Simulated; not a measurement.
# ZnS in BeTe: predicting the transmission of holes through a thicker layer

How it was computed: unnamed code, plane waves with PAW datasets, LDA. A layer of ZnS (zinc blende 001) is set into BeTe (zinc blende 001), which serves as both leads, on a net of side 3.854 Å (strains of −3.7 and 0.0 % against typed lattice constants near PBE's; against this functional's own they differ, even in sign), with spacings from relaxations of each crystal; the joins are as laid, not relaxed. T is the transmission of one spin for holes 0.15 eV into the lead's valence band (from the first grid energy with a channel), at the zone centre across the current, summed over the channels open there; d is the cell's length less the lead's stretch. The valence offset, layer less lead, is −1.17 eV between the band edges, whatever their valley.

The runs shown:

| stack (planes) | d (Å) | T |
| --- | --- | --- |
| BeTe 14 / ZnS 2 | 2.08 | 0.685 |
| BeTe 14 / ZnS 4 | 4.63 | 0.115 |
| BeTe 14 / ZnS 6 | 7.19 | 0.0169 |

Task: A further stack, BeTe 14 / ZnS 8, has d = 9.74 Å. Fit T ∝ exp(−βd) to the rows shown and predict its T.

Working: Take y = ln T: −0.38, −2.16 and −4.08. The means are d = 4.63 Å and y = −2.21; Σ(Δd Δy) = −9.46 and Σ(Δd)² = 13.06, so the slope is −0.725 Å⁻¹ (β = 0.725 Å⁻¹). At d = 9.74 Å, y = −2.21 − 0.725 × 5.11 = −5.91, or T = 2.72e−3.

Check: The run gave T = 2.70e−3. The prediction is 1.01 times that, a miss under 10 %.

**Limits.** The energy is tied to a grid of 0.06 eV, and to each cell's own Fermi level, so its depth in the band drifts by up to a step between stacks, which bends ln T. Semilocal functionals make gaps too small, often by an eV or more, which enters masses, offsets and β. No spin-orbit coupling. Series are chosen for lead steps under 40 meV (30 for wells), a barrier that blocks and a steady trend in the rows shown; the data set holds 236 series of this kind, and not all pass.

Wall times in the study that this comes from, which may hold more runs than are used here (LDA), all on 4 threads of Arm Neoverse V2, shared host:

| run | formula | atoms | k-mesh | cutoff | runs | wall time |
| --- | --- | --- | --- | --- | --- | --- |
| cell relaxation | BeTe | 4 | 6×6×4 | 420 eV | 1 | 4.6 s |
| SCF and bands | BeTe | 4 | 6×6×4 | 420 eV | 1 | 4.7 s |
| cell relaxation | ZnS | 4 | 6×6×4 | 420 eV | 1 | 4.7 s |
| SCF and bands | ZnS | 4 | 6×6×6 | 420 eV | 1 | 4.2 s |
| SCF and transmission | Be7ZnTe7S | 16 | 6×6×1 | 420 eV | 1 | 21 s |
| SCF and transmission | Be7Zn2Te7S2 | 18 | 6×6×1 | 420 eV | 1 | 33 s |
| SCF and transmission | Be7Zn3Te7S3 | 20 | 6×6×1 | 420 eV | 1 | 33 s |
| SCF, transmission and DOS | Be7Zn4Te7S4 | 22 | 6×6×1 | 420 eV | 2 | 46 to 49 s each |
| align-bands (post-processing) | Be7Zn4Te7S4 | 22 | – | – | 1 | 0.07 s |
| relaxation of atoms | Be7Zn4Te7S4 | 22 | 6×6×1 | 420 eV | 1 | 71 s |
